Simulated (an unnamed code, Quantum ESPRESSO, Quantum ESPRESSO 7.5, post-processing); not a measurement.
## W chain with one Au atom in line: ballistic transmission

How well does the junction conduct in the ballistic limit? It is: W chain with one Au atom in line.

Method: plane-wave DFT, PBE, JTH PAW pseudopotentials (cross-check by the unnamed code with PAW datasets), in Quantum ESPRESSO 7.5.

Report form: the programs' logs are mostly left out.

## (1) Starting point

The cell holds 15 atoms: 14 W and 1 Au. Its edges and angles: a = 7.500 Å, b = 7.500 Å, c = 34.068 Å, α = 90.0°, β = 90.0°, γ = 90.0°. Regions: left lead, 7 atoms (7 W); channel, 1 atom (1 Au); right lead, 7 atoms (7 W). Vacuum lies along a and b. The structure is stacked along c, and the current runs across the ab planes.

## (2) SCF with pw.x

One periodic cell holds a stretch of lead, the junction and more lead; the atoms stay as built.

scf.in

```
&control
  prefix = 'scf'
  outdir = './out'
  pseudo_dir = './pseudo'
  calculation = 'scf'
  tprnfor = .true.
/
&system
  ibrav = 0
  nat = 15
  ntyp = 2
  ecutwfc = 45
  ecutrho = 360
  occupations = 'smearing'
  smearing = 'mv'
  degauss = 0.01
/
&electrons
  conv_thr = 1e-07
  mixing_beta = 0.25
  electron_maxstep = 120
  mixing_mode = 'local-TF'
/
ATOMIC_SPECIES
  W   183.8400  W.GGA_PBE-JTH.UPF
  Au  196.9666  Au.GGA_PBE-JTH.UPF
CELL_PARAMETERS angstrom
  7.50000000000000 0.00000000000000 0.00000000000000
  0.00000000000000 7.50000000000000 0.00000000000000
  0.00000000000000 0.00000000000000 34.06760000000000
ATOMIC_POSITIONS crystal
  W   0.500000000000 0.500000000000 0.000000000000
  W   0.500000000000 0.500000000000 0.066045157276
  W   0.500000000000 0.500000000000 0.132090314551
  W   0.500000000000 0.500000000000 0.198135471827
  W   0.500000000000 0.500000000000 0.264180629102
  W   0.500000000000 0.500000000000 0.330225786378
  W   0.500000000000 0.500000000000 0.396270943653
  Au  0.500000000000 0.500000000000 0.466977421362
  W   0.500000000000 0.500000000000 0.537683899071
  W   0.500000000000 0.500000000000 0.603729056347
  W   0.500000000000 0.500000000000 0.669774213622
  W   0.500000000000 0.500000000000 0.735819370898
  W   0.500000000000 0.500000000000 0.801864528173
  W   0.500000000000 0.500000000000 0.867909685449
  W   0.500000000000 0.500000000000 0.933954842724
K_POINTS automatic
  1 1 3 0 0 0
```

Started as:

```sh
OMP_NUM_THREADS=1 mpirun -n 4 pw.x -nk 1 -in scf.in > scf.out
```

This step gave:

- free energy: -155277.9930 eV
- Fermi energy: -1.372 eV

Routines nest. By routine:

```tsv
routine	calls
PWSCF	1
electrons	1
c_bands	24
cegterg	48
sum_band	24
h_psi	284
newd	25
fftw	33434
vloc_psi	284
calbec	340
mix_rho	24
PAW_pot	25
h_psi:calbec	284
init_run	1
```

The run needed 24 iterations to bring the estimated error under 1e-07 Ry; the largest force on any atom, held or free, is 4.68 eV/Å.

## (3) Transmission with pwcond.x

prefixt takes both regions from one run: the lead from 0 to bdl, the scattering region from bdl to bds (units of alat). ikind = 1 puts the same lead on both sides. The program's T_tot counts both spins in a run without spin; the tables below give T per spin.

cond.in

```
&inputcond
  outdir = './out'
  prefixt = 'scf'
  tran_file = 'cond.dat'
  bdl = 0.6000000000
  bds = 4.5423466667
  ikind = 1
  ewind = 4.0
  epsproj = 1e-05
  nz1 = 7
  energy0 = 2.0
  denergy = -0.1
/
1
  0.00000000 0.00000000 1.00000000
41
```

Started as:

```sh
OMP_NUM_THREADS=1 mpirun -n 4 pwcond.x -in cond.in > cond.out
```

This step gave:

| Item | Value |
| --- | --- |
| lead channels at the Fermi level, one spin | 6 |
| transmission at the Fermi level, one spin | 2.019 |
| conductance | 2.019 G₀ |

Per spin. Open channels against energy, zero at the Fermi level:

```tsv
energy (eV)	open channels
-2.00	4
-1.90	4
-1.70	4
-1.60	4
-1.40	4
-1.30	4
-1.20	4
-1.00	4
-0.90	4
-0.80	4
-0.60	6
-0.50	6
-0.30	6
-0.20	6
-0.10	6
0.00	6
0.10	6
0.20	6
0.30	6
0.50	6
0.60	6
0.80	6
0.90	6
1.00	6
1.20	5
1.30	6
1.40	6
1.60	6
1.70	6
1.90	6
2.00	4
```

Per spin. Transmission against energy, zero at the Fermi level:

```tsv
energy (eV)	transmission
-2.00	1.34
-1.80	1.45
-1.60	1.56
-1.40	1.66
-1.20	1.76
-1.00	1.86
-0.90	1.90
-0.70	2.34
-0.50	1.82
-0.30	1.94
-0.10	2.02
0.00	2.02
0.10	2.00
0.30	1.96
0.50	1.93
0.70	1.91
0.90	1.93
1.00	1.94
1.20	1.67
1.40	2.11
1.60	2.23
1.80	2.41
2.00	2.74
```

Routines nest. By routine:

```tsv
routine	calls
PWCOND	1
scatter_forw	82
local	1
compbs	41
compbs_2	41
init	1
poten	1
```

The run is unpolarised; a magnetic state was not tried, may lie lower and would change T.

At no point does T exceed the number of channels. That doesn't clear the run: at some energies its lead has fewer channels than the second code's.

## (4) Transmission with pwcond.x, with ewind = 6.0 and epsproj = 1e-07

How much does a setting matter? One run is repeated with a change.

cond.w.in

```
&inputcond
  outdir = './out'
  prefixt = 'scf'
  tran_file = 'cond.w.dat'
  bdl = 0.6000000000
  bds = 4.5423466667
  ikind = 1
  ewind = 6.0
  epsproj = 1e-07
  nz1 = 7
  energy0 = 2.0
  denergy = -0.1
/
1
  0.00000000 0.00000000 1.00000000
41
```

Started as:

```sh
OMP_NUM_THREADS=1 mpirun -n 4 pwcond.x -in cond.w.in > cond.w.out
```

Beside the run it was changed from:

```tsv
quantity	this run	unchanged run	difference
transmission at the Fermi level, one spin	2.013	2.019	-0.0067
lead channels at the Fermi level, one spin	6	6	0
```

Over all energies T moves by up to 1.2, at -0.7 eV, where the two runs count unlike lead channels; this doesn't say which run is nearer the truth.

The physical values in this table move by up to 0.33 %.

## (5) The open system, with ikind = 2

Another try, with an input changed as a hurried user might.

cond.bad.in, as its differences from the input of step 3:

```diff
@@ -3,6 +3,6 @@
   prefixt = 'scf'
-  tran_file = 'cond.dat'
+  tran_file = 'cond.bad.dat'
   bdl = 0.6000000000
   bds = 4.5423466667
-  ikind = 1
+  ikind = 2
   ewind = 4.0
```

Started as:

```sh
OMP_NUM_THREADS=1 mpirun -n 4 pwcond.x -in cond.bad.in > cond.bad.out
```

The input was rejected at the start.

The program's message: “Error in routine init_orbitals (1): Too big atomic spheres”

The change that led to it: inputcond.ikind = 2.

The message: “init_orbitals (1): Too big atomic spheres”. ikind = 2 asks for a second, right-hand lead, for which no boundary (bdr) or run was given; ikind = 1 fits one lead on both sides.

## (6) The same in the unnamed code

As a check, the same structure is run in the unnamed code.

Level of this step: plane-wave DFT, PBE, unnamed-code PAW (unnamed code).

input.yaml

```yaml
crystal:
  lattice:
    - [7.5, 0.0, 0.0]
    - [0.0, 7.5, 0.0]
    - [0.0, 0.0, 34.0676]
  atoms:
    - { symbol: W, position: [0.5, 0.5, 0.0] }
    - { symbol: W, position: [0.5, 0.5, 0.0660451573] }
    - { symbol: W, position: [0.5, 0.5, 0.1320903146] }
    - { symbol: W, position: [0.5, 0.5, 0.1981354718] }
    - { symbol: W, position: [0.5, 0.5, 0.2641806291] }
    - { symbol: W, position: [0.5, 0.5, 0.3302257864] }
    - { symbol: W, position: [0.5, 0.5, 0.3962709437] }
    - { symbol: Au, position: [0.5, 0.5, 0.4669774214] }
    - { symbol: W, position: [0.5, 0.5, 0.5376838991] }
    - { symbol: W, position: [0.5, 0.5, 0.6037290563] }
    - { symbol: W, position: [0.5, 0.5, 0.6697742136] }
    - { symbol: W, position: [0.5, 0.5, 0.7358193709] }
    - { symbol: W, position: [0.5, 0.5, 0.8018645282] }
    - { symbol: W, position: [0.5, 0.5, 0.8679096854] }
    - { symbol: W, position: [0.5, 0.5, 0.9339548427] }
kpoints:
  mp_grid: { grid: [1, 1, 4] }
hamiltonian:
  xc: pbe
scf:
  occupations: { method: fermi_dirac, width: 0.1 }
  convergence: { dr2_threshold: 1.0e-08 }
output:
  transmission:
    leads: [[0, 1]]
    e_range: [-2.0, 2.0]
    de: 0.05
    kmesh: [1, 1]
    reduced_basis: true
  write_potential: true
  write_density: true
  volumetric_format: npy
```

Started as:

```sh
dft run input.yaml --threads 4 --pin off --max-ram 8192MiB --backend cpu --events-out ev --progress --plain --runs-dir out
```

Wall time 57 s (4 threads); peak memory 3.6 GiB; 3.5 min of CPU time.

This step gave:

```
free energy                                  : -158455.5347 eV
energy at zero smearing                      : -158455.0458 eV
smearing term TS                             : 0.9778 eV
Fermi energy                                 : -1.221 eV
symmetry operations                          : 16
transmission at the Fermi level, one spin    : 1.983
step of the lead's Hamiltonian over a period : 19.5 meV
```

Per spin. Transmission against energy, zero at the Fermi level:

```tsv
energy (eV)	transmission
-2.000	1.33
-1.800	1.46
-1.600	1.59
-1.400	1.70
-1.200	1.75
-1.000	1.76
-0.800	1.77
-0.600	1.80
-0.400	1.86
-0.200	1.93
0.000	1.98
0.200	1.99
0.400	1.97
0.600	1.94
0.800	1.93
1.000	1.95
1.200	2.03
1.400	2.15
1.600	2.28
1.800	2.39
2.000	2.93
```

Per spin. The open channels by energy, zero at the Fermi level:

```tsv
energy (eV)	open channels
-2.00	4
-1.90	4
-1.80	4
-1.70	4
-1.55	4
-1.45	4
-1.35	4
-1.25	4
-1.15	4
-1.05	4
-0.90	4
-0.80	5
-0.70	6
-0.60	6
-0.50	6
-0.40	6
-0.25	6
-0.15	6
-0.05	6
0.00	6
0.05	6
0.15	6
0.25	6
0.40	6
0.50	6
0.60	6
0.70	6
0.80	6
0.90	6
1.05	6
1.15	6
1.25	6
1.35	6
1.45	6
1.55	6
1.70	6
1.80	6
1.90	4
2.00	4
```

The unnamed code finds T = 1.98 against pwcond's 2.02.

## (7) All levels side by side

All levels:

```tsv
step	T at the Fermi level (per spin)	conductance (G0)	r.m.s. T(E) from the first	CPU time of the step (s)	peak memory (GiB)
unnamed code	1.983	-	0	209.6	3.626
pwcond	2.019	2.019	0.1237	-	-
pwcond, changed setting	2.013	2.013	0.1516	-	-
```

Per spin. The transmission by energy, zero at the Fermi level:

```tsv
energy (eV)	unnamed code	pwcond	pwcond, changed setting
-2.00	1.33	1.34	1.35
-1.80	1.46	1.45	1.46
-1.60	1.59	1.56	1.57
-1.40	1.70	1.66	1.67
-1.20	1.75	1.76	1.77
-1.00	1.76	1.86	1.86
-0.90	1.76	1.90	1.90
-0.70	1.78	2.34	1.12
-0.50	1.83	1.82	1.83
-0.30	1.89	1.94	1.93
-0.10	1.96	2.02	2.02
0.00	1.98	2.02	2.01
0.10	1.99	2.00	1.99
0.30	1.98	1.96	1.95
0.50	1.96	1.93	1.92
0.70	1.93	1.91	1.91
0.90	1.93	1.93	1.92
1.00	1.95	1.94	1.94
1.20	2.03	1.67	1.43
1.40	2.15	2.11	2.10
1.60	2.28	2.23	2.22
1.80	2.39	2.41	2.41
2.00	2.93	2.74	2.74
```

## (8) By hand

G = 2.02 × 77.48 µS = 156 µS a cell, a resistance of 6.39 kΩ.

## (9) Outcome

```
conductance from T at the Fermi level, a cell (G₀ = 2e²/h) : 2.02 G₀
lead channels per spin                                     : 6.00
the same conductance by unnamed                            : 1.98 G₀
```

In words: The junction conducts 2.02 G₀ a cell at the Fermi level (PBE, JTH PAW). At the Fermi level the junction passes 34 % of what the leads offer. At the Fermi level pwcond and the unnamed code differ by 1.8 %, a close match. Over -2 to 2 eV, T lies between 1.3 and 2.7 per spin. pwcond's lead, cut out of the junction cell, has fewer channels than the unnamed code's near 0.4 and 1.2 eV, so its T is in doubt there. The geometry is as built, not relaxed, and the leads are short. The chain ran without spin polarisation; chains of d metals can be magnetic. Spin-orbit coupling is left out; depending on the atoms that carry the levels of interest, it can split and shift them by tenths of an eV to an eV or more.

[Logs are printed without paths, hosts, clocks, repeated set-up lines and the standing remarks that a program may print on its own settings, such as how far it seeks lower states.]

[Hosts, paths, dates, database ids (printed as entryN), source tags and the programs' standing remarks are cut or masked in the printed files.]

[Maps of the electrostatic potential energy from the unnamed code leave out the sawtooth potential of an applied field or a dipole correction, so their vacuum need not be flat; planar profiles and work functions include it.]
